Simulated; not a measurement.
## CsPbCl3 (model cell, started as cubic perovskite with Pb in the octahedra), mode at q = (-0.5, -0.5, -0.5) of 43.7i cm⁻¹, pattern of space group no. 167: energy from the parent against largest atomic shift, fitted and tested on a withheld row

System: CsPbCl3 (model cell, started as cubic perovskite with Pb in the octahedra), mode at q = (-0.5, -0.5, -0.5) of 43.7i cm⁻¹, pattern of space group no. 167, 2 Cs, 2 Pb and 6 Cl in the cell. Cell as run: a = 8.111, b = 8.111, c = 8.111 Å, angles 90.0, 60.0, 60.0°, 10 atoms. From the study “CsPbCl3 (model cell, started as cubic perovskite with Pb in the octahedra): a soft mode frozen in”.

Method: DFT PBE, scalar-relativistic, plane waves, PAW; PAW set soft_1. Settings shared by all rows: cutoff 420 eV. Of the 4 patterns followed to their end from this parent, this one ends 1.12 meV/atom above the lowest, I4/mcm. Another end point lies within 1 meV/atom; how such a difference moves with mesh and cutoff was not tested. Each path keeps the symmetry of its pattern, so a lower phase may lie along a pattern not tried. Spin-orbit coupling is left out, which can matter for the heavy elements here. The starting cell was built on a prototype and not taken from a measurement, so the phase need not exist.

The table, with one value held back:

```
largest atomic shift (Å)  energy from the parent (meV/atom)
                       0                              0.000
                    0.04                             -0.119
                    0.08                             -0.472
                    0.14                             -1.402
                    0.22                             -3.232
                    0.32                                  ?
                    0.45                             -8.329
                     0.6                             -5.235
```

**Question.** What energy from the parent should the row at largest atomic shift = 0.32 Å hold? Fit a suitable law to the other rows.

**Law.** Measured from the parent, where it is zero, the energy is expanded in even powers of the amplitude, as for a mode whose two signs are alike. In symbols, E = c2 u² + c4 u⁴ + c6 u⁶, with energy from the parent in meV/atom.

**Fit.** Least squares on 6 rows gives c2 = -74.7579, c4 = 164.507 and c6 = 7.66846.

```
largest atomic shift (Å)  computed      fit  computed − fit
                    0.04    -0.119  -0.1192          0.0002
                    0.08    -0.472  -0.4717         -0.0003
                    0.14    -1.402  -1.4020          0.0000
                    0.22    -3.232  -3.2320          0.0000
                    0.45    -8.329  -8.3290          0.0000
                     0.6    -5.235  -5.2350          0.0000
```

The quadratic term is negative, so the parent is unstable along this mode; the fit's minimum lies at u = 0.473 Å, 8.41 meV/atom down.

**Prediction.** At largest atomic shift = 0.32 Å the law predicts -5.9220 meV/atom. The computed value is -5.922 meV/atom, within one unit of its last digit of the prediction. The row lies between fitted rows, so this is an interpolation. The miss is of the size of the rounding of the printed values.

Measured cost of this study's runs, whether or not they are used above (PBE, CsPbCl3, cutoff 420 eV), all on 8 threads of Arm Neoverse V1, shared host:

| run | atoms | k-mesh | q-mesh | runs | wall time |
| --- | --- | --- | --- | --- | --- |
| SCF | 5 | 4×4×4 | – | 1 | 1.3 s |
| cell relaxation | 5 | 6×6×6 | – | 2 | 2.3 to 4.8 s each |
| DFPT phonons | 5 | 6×6×6 | – | 1 | 49 s |
| cell relaxation | 5 | 8×8×8 | – | 1 | 4 s |
| DFPT phonons | 5 | 8×8×8 | – | 1 | 93 s |
| DFPT phonons | 5 | 8×8×8 | 2×2×2 | 1 | 3.3 min |
| SCF | 10 | 6×6×6 | – | 16 | 3.8 to 9.4 s each |
| cell relaxation | 10 | 6×6×6 | – | 2 | 14 to 36 s each |
| DFPT phonons | 10 | 6×6×6 | – | 1 | 9.2 min |

[Logs are printed without paths, hosts, clocks, repeated set-up lines and the standing remarks that a program may print on its own settings, such as how far it seeks lower states.]

[Hosts, paths, dates, database ids (printed as entryN), source tags and the programs' standing remarks are cut or masked in the printed files.]
